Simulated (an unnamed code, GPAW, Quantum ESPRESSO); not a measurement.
# Simulated XPS, UPS and emission spectra of SnSe2, part 2 of 8

Aim: the valence spectrum of SnSe2 from He I to hard X-rays, and which orbitals make each feature.

unnamed code, Quantum ESPRESSO 7.5 and GPAW 26.7.0; DFT, PBEsol, plane-wave PAW, default files, scalar-relativistic (the session's first sound run).

So far: The starting structure; Self-consistent run, DOS and bands.

## 2. Self-consistent run, DOS and bands (continued)

ELF in the ac plane at fractional y = 0.000, with atoms of Sn within 0.2 Å of it. It is the smooth field of the valence electrons, not physical close to the nuclei.

Values, 22 rows by 14 columns, each cell a mean:
```
0.01 0.03 0.16 0.27 0.26 0.25 0.20 0.18 0.21 0.26 0.26 0.25 0.11 0.02
0.08 0.13 0.24 0.27 0.30 0.35 0.33 0.32 0.34 0.34 0.29 0.27 0.20 0.11
0.25 0.26 0.27 0.30 0.41 0.50 0.52 0.52 0.52 0.48 0.38 0.29 0.27 0.26
0.25 0.25 0.28 0.38 0.51 0.61 0.63 0.63 0.62 0.58 0.48 0.34 0.26 0.25
0.21 0.22 0.28 0.40 0.55 0.65 0.67 0.67 0.67 0.62 0.51 0.36 0.25 0.22
0.12 0.13 0.20 0.36 0.54 0.66 0.69 0.70 0.69 0.63 0.50 0.31 0.17 0.13
0.06 0.07 0.14 0.30 0.51 0.65 0.70 0.71 0.69 0.62 0.45 0.25 0.11 0.07
0.03 0.04 0.09 0.22 0.42 0.58 0.65 0.67 0.64 0.54 0.36 0.17 0.06 0.03
0.01 0.02 0.05 0.12 0.25 0.39 0.47 0.49 0.45 0.35 0.21 0.10 0.03 0.02
0.01 0.01 0.02 0.05 0.10 0.15 0.18 0.19 0.17 0.13 0.08 0.04 0.02 0.01
0.01 0.01 0.01 0.02 0.04 0.05 0.06 0.06 0.06 0.05 0.03 0.02 0.01 0.01
0.01 0.01 0.02 0.04 0.06 0.09 0.11 0.12 0.10 0.08 0.05 0.03 0.01 0.01
0.01 0.02 0.04 0.10 0.20 0.32 0.39 0.41 0.38 0.28 0.17 0.08 0.03 0.01
0.02 0.03 0.08 0.19 0.38 0.55 0.62 0.64 0.61 0.50 0.32 0.15 0.05 0.03
0.04 0.06 0.12 0.28 0.49 0.64 0.69 0.71 0.68 0.60 0.43 0.22 0.09 0.05
0.10 0.12 0.19 0.35 0.54 0.66 0.70 0.70 0.69 0.63 0.49 0.29 0.15 0.11
0.18 0.20 0.26 0.39 0.55 0.65 0.68 0.69 0.68 0.63 0.51 0.34 0.23 0.19
0.24 0.24 0.28 0.39 0.53 0.62 0.64 0.64 0.64 0.60 0.49 0.35 0.26 0.24
0.27 0.27 0.27 0.32 0.45 0.54 0.56 0.56 0.56 0.52 0.41 0.30 0.27 0.27
0.14 0.18 0.25 0.28 0.33 0.40 0.39 0.38 0.39 0.38 0.31 0.27 0.24 0.17
0.01 0.04 0.18 0.27 0.26 0.27 0.22 0.20 0.23 0.27 0.26 0.26 0.13 0.03
0.00 0.01 0.13 0.26 0.25 0.22 0.16 0.13 0.17 0.23 0.26 0.24 0.07 0.01
```
Columns run along a (3.8 Å), rows up along c (6.1 Å). Atoms in or near the plane, at fractional coordinates: Sn at (0.00, 0.00).

Recipe: projected DOS times atomic cross section and asymmetry factor (linear light, 30° from the polarisation), occupied states only, Fermi edge at 300 K, a Lorentzian width of 0.05 eV growing by 0 eV per eV of binding energy, and a resolution of 0.6 eV. Curves are cut 10 eV under the photon energy, above any shell that the free atom's threshold puts out of reach, or at the lower edge of the window: 10.8 eV at 21.2 eV, 22.8 eV at 100 eV, 22.8 eV at 1486.7 eV and 22.8 eV at 8047.8 eV. Matrix elements of the solid and inelastic losses aren't modelled, nor non-dipole terms, which matter above 3 keV.

Share of each shell in the spectrum's area (%), by photon energy:

| shell | 21.2 eV | 100 eV | 1486.7 eV | 8047.8 eV |
| --- | --- | --- | --- | --- |
| Sn 5s | 0.0 | 1.7 | 1.9 | 9.4 |
| Sn 5p | 5.4 | 0.5 | 1.7 | 4.2 |
| Sn 4d | 0.0 | 82.3 | 73.1 | 34.4 |
| Se 4s | 0.0 | 10.1 | 9.8 | 37.2 |
| Se 4p | 94.6 | 5.4 | 13.4 | 14.9 |

Cross sections used, in Mb an electron:

| shell | 21.2 eV | 100 eV | 1486.7 eV | 8047.8 eV |
| --- | --- | --- | --- | --- |
| Sn 5s | 0.0091 | 0.032 | 6.1e-4 | 2.4e-5 |
| Sn 5p | 0.64 | 0.012 | 3.7e-4 | 7.9e-6 |
| Sn 4d | - | 0.20 | 0.0037 | 1.7e-5 |
| Se 4s | - | 0.065 | 0.0011 | 3.3e-5 |
| Se 4p | 2.0 | 0.027 | 6.9e-4 | 7.5e-6 |

At this level the gap is 0.66 eV on the path.

## 3. With spin–orbit coupling

This step: DFT, PBEsol, plane-wave PAW, default files, with spin-orbit coupling (unnamed code).

Spin–orbit coupling splits and shifts levels of heavy atoms, so the bands are solved again with spinors.

Contents of input.yaml:

```yaml
crystal:
  lattice:
    - [3.811, 0.0, 0.0]
    - [-1.9055, 3.3004228138, 0.0]
    - [0.0, 0.0, 6.136]
  atoms:
    - { symbol: Sn, position: [0.0, 0.0, 0.0] }
    - { symbol: Se, position: [0.6666666667, 0.3333333333, 0.751] }
    - { symbol: Se, position: [0.3333333333, 0.6666666667, 0.249] }
kpoints:
  mp_grid: { grid: [12, 12, 4] }
  band_path:
    path:
      - [[0.0, 0.0, 0.0], [0.5, 0.0, 0.0], [0.333333, 0.333333, 0.0], [0.0, 0.0, 0.0], [0.0, 0.0, 0.5], [0.5, 0.0, 0.5], [0.333333, 0.333333, 0.5], [0.0, 0.0, 0.5]]
      - [[0.5, 0.0, 0.5], [0.5, 0.0, 0.0]]
      - [[0.333333, 0.333333, 0.5], [0.333333, 0.333333, 0.0]]
    npoints: 10
scf:
  occupations: { method: fermi_dirac, width: 0.02 }
  n_extra_bands: 20
hamiltonian:
  xc: pbesol
  pseudopotentials: { kind: paw_fr }
output:
  forces: true
  stress: true
  dos:
    projected: true
    de: 0.05
    e_range: [-28, 12]
    nscf_kmesh: { grid: [18, 18, 8] }
    method: { smearing: { sigma: 0.08, scheme: gaussian } }
  fatbands: true
magnetization:
  noncollinear: true
  spin_orbit: true
```

Launch:

```sh
$ dft run input.yaml --threads 2 --pin off --max-ram 6144MiB --backend cpu --events-out ev --progress --plain --runs-dir out
```

Numbers of over 12 decimals in the logs are rounded to 6 here.

What it wrote:

```text
[...]
non-collinear run that drives no moment, with spin-orbit: no starting moment large enough to seed its density (crystal.atoms[].spin), no starting occupations that ask for one, no magnetisation constraint and no magnetic field, so the semilocal B_xc is pinned to zero
Crystal: 3 atoms, lattice volume = 77.178 Å³
Basis set: ecut = 420 eV, 1485 PW (Γ), exchange–correlation on 54×54×90 points (8 copies of the dense FFT grid, shifted against one another)
Bands: 66, of which v1, the nominal top of the filled ones, is band 46 counted from 1 (45 counted from 0)
Symmetry: 12 space group operations + 12 with time reversal
[...]
k-points: 69 of 576
Projection manifold: j_resolved (fully-relativistic pseudo-atomic orbitals)
[...]
SCF iter   1: F=—  HF=-16802.020449 eV  |F-HF|=—  |Δ(HF+E_count)|=         —  Δρ=3.39e-2  dr2=1.54e0  dr2_m=0.00e0 (ungated)  ethr=3.10e-3  |M|=0.00e0 ∫|m|=0.00e0 μB  |m|>n=0.0e0 m-floor=0.0e0 τ_xc=0.0e0  β_m=0.30  ⟨swp⟩=7.1  Hψ=11813  notcnv=0  defer=500
[...]
spin=Noncollinear: Resta preconditioning applied to the charge; magnetization (m_x, m_y, m_z) channels mix plain (no charge-response kernel on spin).
SCF iter   2: F=—  HF=-16801.737877 eV  |F-HF|=—  |Δ(HF+E_count)|=   2.83e-1  Δρ=2.27e-2  dr2=4.95e-1  dr2_m=0.00e0 (ungated)  ethr=3.10e-3  |M|=0.00e0 ∫|m|=0.00e0 μB  |m|>n=0.0e0 m-floor=0.0e0 τ_xc=0.0e0  β_m=0.51  ⟨swp⟩=2.0  Hψ=2839  notcnv=0  defer=946
[...]
SCF iter   8: F=-16801.594779 eV  HF=-16801.594778 eV  |F-HF|=2.37e-7  |Δ(HF+E_count)|=   2.32e-6  Δρ=9.43e-6  dr2=9.55e-8  dr2_m=0.00e0 (ungated)  ethr=2.17e-10  |M|=0.00e0 ∫|m|=0.00e0 μB  |m|>n=0.0e0 m-floor=0.0e0 τ_xc=0.0e0  ⟨swp⟩=11.1  Hψ=13645  notcnv=0
SCF 1 converged in 8 iterations: F = -16801.594779 eV  dr2 = 9.55e-8
[...]
NSCF: frozen V_eff on 93 k-points
[...]
SCF converged after 8 iterations
Magnetization: |M| = 0.0000 μB,  M = (+0.0000, +0.0000, +0.0000) μB
Absolute magnetization: 0.0000 μB (∫|m|)
  site 0: m = (+0.0000, +0.0000, +0.0000) μB, |m| = 0.0000 μB  (R = 1.10 Å)
  site 1: m = (+0.0000, +0.0000, +0.0000) μB, |m| = 0.0000 μB  (R = 1.10 Å)
  site 2: m = (+0.0000, +0.0000, +0.0000) μB, |m| = 0.0000 μB  (R = 1.10 Å)
Free energy (F): -16801.594779 eV
[...]
Internal energy: -16801.594779 eV  (E = F + TS)
E sigma→0 (E₀):  -16801.594779 eV
Fermi energy:    8.410519 eV
[...]
--- Forces (eV/Å), atoms counted from 1 ---
  atom   1  Sn     0.00000000    -0.00000000     0.00000000
  atom   2  Se    -0.00000000    -0.00000000    -0.60587512
  atom   3  Se     0.00000000     0.00000000     0.60587512
  max |Σ_I F_I| component: 1.11e-16 eV/Å
--- Stress (GPa, compression-positive) ---
        1.905606       0.000000      -0.000000
        0.000000       1.905606       0.000000
       -0.000000       0.000000       3.772019
  P = ⅓ Tr σ = 2.5277 GPa (25.277 kbar)
--- Band table (eV; the first three rows and the last of 69) ---
  k-point 0: bands = [... 42 lower, 7.7318, 7.7318, 8.0454, 8.0454, 9.0067, 9.0067, 10.7972, 10.7972, ... 16 higher]
  k-point 1: bands = [... 42 lower, 7.5389, 7.5389, 7.8183, 7.8183, 9.8875, 9.8875, 10.8025, 10.8025, ... 16 higher]
  k-point 2: bands = [... 42 lower, 7.6098, 7.6098, 7.8885, 7.8885, 10.4018, 10.4018, 10.7605, 10.7605, ... 16 higher]
  k-point 68: bands = [... 42 lower, 7.5694, 7.5694, 7.6610, 7.6610, 10.5125, 10.5125, 12.5458, 12.5458, ... 16 higher]
```

The job ended after 4.3 min (2 threads of Arm Neoverse V1, shared host; peak memory 1.4 GiB).

This step gave:

| Quantity | Value |
| --- | --- |
| free energy | -16801.5948 eV |
| Fermi energy | 8.411 eV |
| pressure | 2.528 GPa |
| gap on the k-mesh | 0.6847 eV |
| gap on the path | 0.6351 eV |
| least direct gap on the path | 0.9613 eV |
| valence top on path | 0.0022 eV |

The electronic bands at the labelled points (eV, zero at the valence-band maximum; v1 is the highest filled band, c1 the lowest empty one):

| point | v4 | v3 | v2 | v1 | c1 | c2 | c3 | c4 |
| --- | --- | --- | --- | --- | --- | --- | --- | --- |
| Γ | -0.33 | -0.33 | -0.02 | -0.02 | 0.94 | 0.94 | 2.73 | 2.73 |
| halfway | -0.38 | -0.38 | -0.12 | -0.12 | 1.88 | 1.88 | 3.77 | 3.77 |
| M | -1.32 | -1.32 | -0.37 | -0.37 | 1.04 | 1.04 | 3.60 | 3.60 |
| halfway | -1.44 | -1.44 | -1.25 | -1.25 | 1.44 | 1.44 | 5.05 | 5.05 |
| K | -1.65 | -1.65 | -1.59 | -1.59 | 1.29 | 1.29 | 6.41 | 6.41 |
| halfway | -1.36 | -1.36 | -0.22 | -0.22 | 2.10 | 2.10 | 4.74 | 4.74 |
| Γ | -0.33 | -0.33 | -0.02 | -0.02 | 0.94 | 0.94 | 2.73 | 2.73 |
| halfway | -0.53 | -0.53 | -0.25 | -0.25 | 1.82 | 1.82 | 2.74 | 2.74 |
| A | -0.46 | -0.46 | -0.18 | -0.18 | 2.34 | 2.34 | 2.69 | 2.69 |
| halfway | -1.51 | -1.51 | -0.48 | -0.48 | 1.59 | 1.59 | 4.32 | 4.32 |
| L | -1.00 | -1.00 | -0.71 | -0.71 | 0.75 | 0.75 | 4.07 | 4.07 |
| halfway | -0.71 | -0.71 | -0.47 | -0.47 | 1.67 | 1.67 | 4.50 | 4.50 |
| H | -0.50 | -0.50 | -0.40 | -0.40 | 2.45 | 2.45 | 4.48 | 4.48 |
| halfway | -1.04 | -1.04 | -0.86 | -0.86 | 2.13 | 2.13 | 4.38 | 4.38 |
| A | -0.46 | -0.46 | -0.18 | -0.18 | 2.34 | 2.34 | 2.69 | 2.69 |
| jump to L | -1.00 | -1.00 | -0.71 | -0.71 | 0.75 | 0.75 | 4.07 | 4.07 |
| halfway | -0.95 | -0.95 | -0.54 | -0.54 | 0.69 | 0.69 | 3.82 | 3.82 |
| M | -1.32 | -1.32 | -0.37 | -0.37 | 1.04 | 1.04 | 3.60 | 3.60 |
| jump to H | -0.50 | -0.50 | -0.40 | -0.40 | 2.45 | 2.45 | 4.48 | 4.48 |
| halfway | -1.07 | -1.07 | -1.00 | -1.00 | 1.82 | 1.82 | 5.37 | 5.37 |
| K | -1.65 | -1.65 | -1.59 | -1.59 | 1.29 | 1.29 | 6.41 | 6.41 |

Of the projections kept (Sn s, Sn p, Se s, Se p, not projected), the largest for each band there; the rest of the weight can lie on other orbitals:

| point | v4 | v3 | v2 | v1 | c1 | c2 | c3 | c4 |
| --- | --- | --- | --- | --- | --- | --- | --- | --- |
| Γ | Se p 0.97 | Se p 0.97 | Se p 0.90 | Se p 0.90 | Sn s 0.43 | Sn s 0.43 | Sn p 0.68 | Sn p 0.68 |
| M | Se p 0.93 | Se p 0.93 | Se p 0.98 | Se p 0.98 | Se p 0.59 | Se p 0.59 | Sn p 0.62 | Sn p 0.62 |
| K | Se p 0.97 | Se p 0.97 | Se p 0.98 | Se p 0.98 | Se p 0.62 | Se p 0.62 | Sn p 0.49 | Sn p 0.49 |
| Γ | Se p 0.97 | Se p 0.97 | Se p 0.90 | Se p 0.90 | Sn s 0.43 | Sn s 0.43 | Sn p 0.68 | Sn p 0.68 |
| A | Se p 0.97 | Se p 0.97 | Se p 0.97 | Se p 0.97 | Se p 0.51 | Se p 0.51 | Sn p 0.67 | Sn p 0.67 |
| L | Se p 0.95 | Se p 0.95 | Se p 0.97 | Se p 0.97 | Se p 0.61 | Se p 0.61 | Sn p 0.47 | Sn p 0.47 |

Simulated valence spectra by photon energy, shown to 13 eV, since a deeper line would dwarf them at some energies; the 100 % can be that line's tail at the edge; this run's widths, added to any smearing of the DOS itself: Gaussian 0.6 eV, Lorentzian 0.2 eV plus 0.08 an eV of depth. The intensity by binding energy, zero at the valence-band maximum; values in % of the maximum within 13 eV:

| binding energy (eV) | 21.2 eV | 150 eV | 250 eV | 1486.7 eV | 8047.8 eV |
| --- | --- | --- | --- | --- | --- |
| -1.0 | 3.21 | 3.91 | 4.56 | 4.62 | 2.44 |
| -0.5 | 8.21 | 8.91 | 9.55 | 9.60 | 5.04 |
| 0.0 | 41.2 | 41.4 | 41.9 | 41.8 | 21.5 |
| 0.5 | 96.3 | 96.1 | 96.2 | 96.0 | 49.8 |
| 1.0 | 89.0 | 90.0 | 89.9 | 90.3 | 48.5 |
| 1.5 | 66.2 | 68.1 | 67.9 | 68.9 | 38.5 |
| 2.0 | 54.8 | 57.9 | 57.5 | 59.0 | 34.9 |
| 2.5 | 57.7 | 61.9 | 61.1 | 63.5 | 39.2 |
| 3.0 | 55.1 | 59.8 | 59.0 | 61.6 | 38.9 |
| 3.5 | 44.3 | 49.3 | 48.8 | 51.2 | 33.2 |
| 4.0 | 37.1 | 42.4 | 42.0 | 44.3 | 29.5 |
| 4.5 | 30.7 | 36.2 | 35.9 | 38.1 | 26.2 |
| 5.0 | 17.2 | 23.7 | 23.4 | 24.8 | 19.0 |
| 5.5 | 9.87 | 20.8 | 19.8 | 20.8 | 20.2 |
| 6.0 | 10.1 | 27.6 | 25.1 | 26.4 | 29.3 |
| 6.5 | 10.7 | 31.8 | 28.6 | 30.3 | 35.2 |
| 7.0 | 11.4 | 34.0 | 30.7 | 32.6 | 38.6 |
| 7.5 | 9.52 | 28.6 | 26.3 | 27.9 | 32.7 |
| 8.0 | 4.67 | 15.4 | 15.3 | 16.1 | 17.3 |
| 8.5 | 2.18 | 9.34 | 10.3 | 10.7 | 10.1 |
| 9.0 | 1.31 | 8.14 | 9.36 | 9.73 | 8.73 |
| 9.5 | 0.915 | 8.91 | 10.1 | 10.5 | 9.61 |
| 10.0 | 0.695 | 11.4 | 12.3 | 12.8 | 12.5 |
| 10.5 | 0.555 | 17.2 | 17.0 | 17.8 | 19.1 |
| 11.0 | - | 30.8 | 27.9 | 29.3 | 34.8 |
| 11.5 | - | 59.8 | 50.6 | 53.4 | 68.2 |
| 12.0 | - | 85.7 | 70.9 | 75.2 | 98.2 |
| 12.5 | - | 78.6 | 66.0 | 70.1 | 90.3 |

Maxima picked by a test of local sharpness, so broad peaks and shoulders can be missing; peaks within 0.45 eV of a curve's cut are left out. Valence peaks, by row:

| photon energy (eV) | binding energy (eV) | height (% of the maximum within 13 eV) | main shell | its share (%) |
| --- | --- | --- | --- | --- |
| 21.2 | 7.073 | 11.43 | Se 4p | 98.26 |
| 21.2 | 2.673 | 58.27 | Se 4p | 91.3 |
| 21.2 | 0.6233 | 100 | Se 4p | 98.87 |
| 150 | 21.02 | 140.5 | Sn 4d | 99.06 |
| 150 | 12.12 | 87.19 | Se 4s | 91.56 |
| 150 | 7.073 | 34.1 | Sn 5s | 42.25 |
| 150 | 2.673 | 62.71 | Se 4p | 81.72 |
| 150 | 0.6233 | 100 | Se 4p | 95.24 |
| 250 | 21.02 | 474.1 | Sn 4d | 99.78 |
| 250 | 12.12 | 72.16 | Se 4s | 82.46 |
| 250 | 7.073 | 30.8 | Sn 5s | 36.53 |
| 250 | 2.673 | 61.85 | Se 4p | 81.42 |
| 250 | 0.6233 | 100 | Se 4p | 93.59 |
| 1487 | 21.02 | 473.3 | Sn 4d | 99.76 |
| 1487 | 12.12 | 76.56 | Se 4s | 81.76 |
| 1487 | 7.073 | 32.68 | Sn 5s | 39.25 |
| 1487 | 2.673 | 64.43 | Se 4p | 77.53 |
| 1487 | 0.6733 | 100 | Se 4p | 92.62 |
| 8048 | 21.02 | 102.3 | Sn 4d | 98.68 |
| 8048 | 12.12 | 100 | Se 4s | 91.56 |
| 8048 | 7.073 | 38.83 | Sn 5s | 60.99 |
| 8048 | 2.723 | 40.2 | Se 4p | 61.88 |
| 8048 | 0.6733 | 52.33 | Se 4p | 88.42 |

Spectra as before, but with a recipe of its own (widths, and in some runs the light), which changes peak heights and what is resolved: Gaussian 0.6 eV, Lorentzian 0.2 eV plus 0.08 times the binding energy, unpolarised light, analyser at 60°, Fermi edge at 300 K; some photon energies differ too.

Side by side:

| quantity | this run | base run | difference |
| --- | --- | --- | --- |
| gap on the path (eV) | 0.6351 | 0.6571 | -0.0220 |
| least direct gap on the path (eV) | 0.9613 | 1.0063 | -0.0450 |
| gap on the k-mesh (eV) | 0.68469 | 0.70458 | -0.0199 |

One result that differs is the least direct gap on the path, 0.961 eV against 1.01 eV.

(Part 2 of 8 ends here.)

[Logs are printed without paths, hosts, clocks, repeated set-up lines and the standing remarks that a program may print on its own settings, such as how far it seeks lower states.]

[Hosts, paths, dates, database ids (printed as entryN), source tags and the programs' standing remarks are cut or masked in the printed files.]

[Maps of the electrostatic potential energy from the unnamed code leave out the sawtooth potential of an applied field or a dipole correction, so their vacuum need not be flat; work functions include it.]

[Peak lists hold at most the 14 tallest peaks of each spectrum; further lines can be left out.]
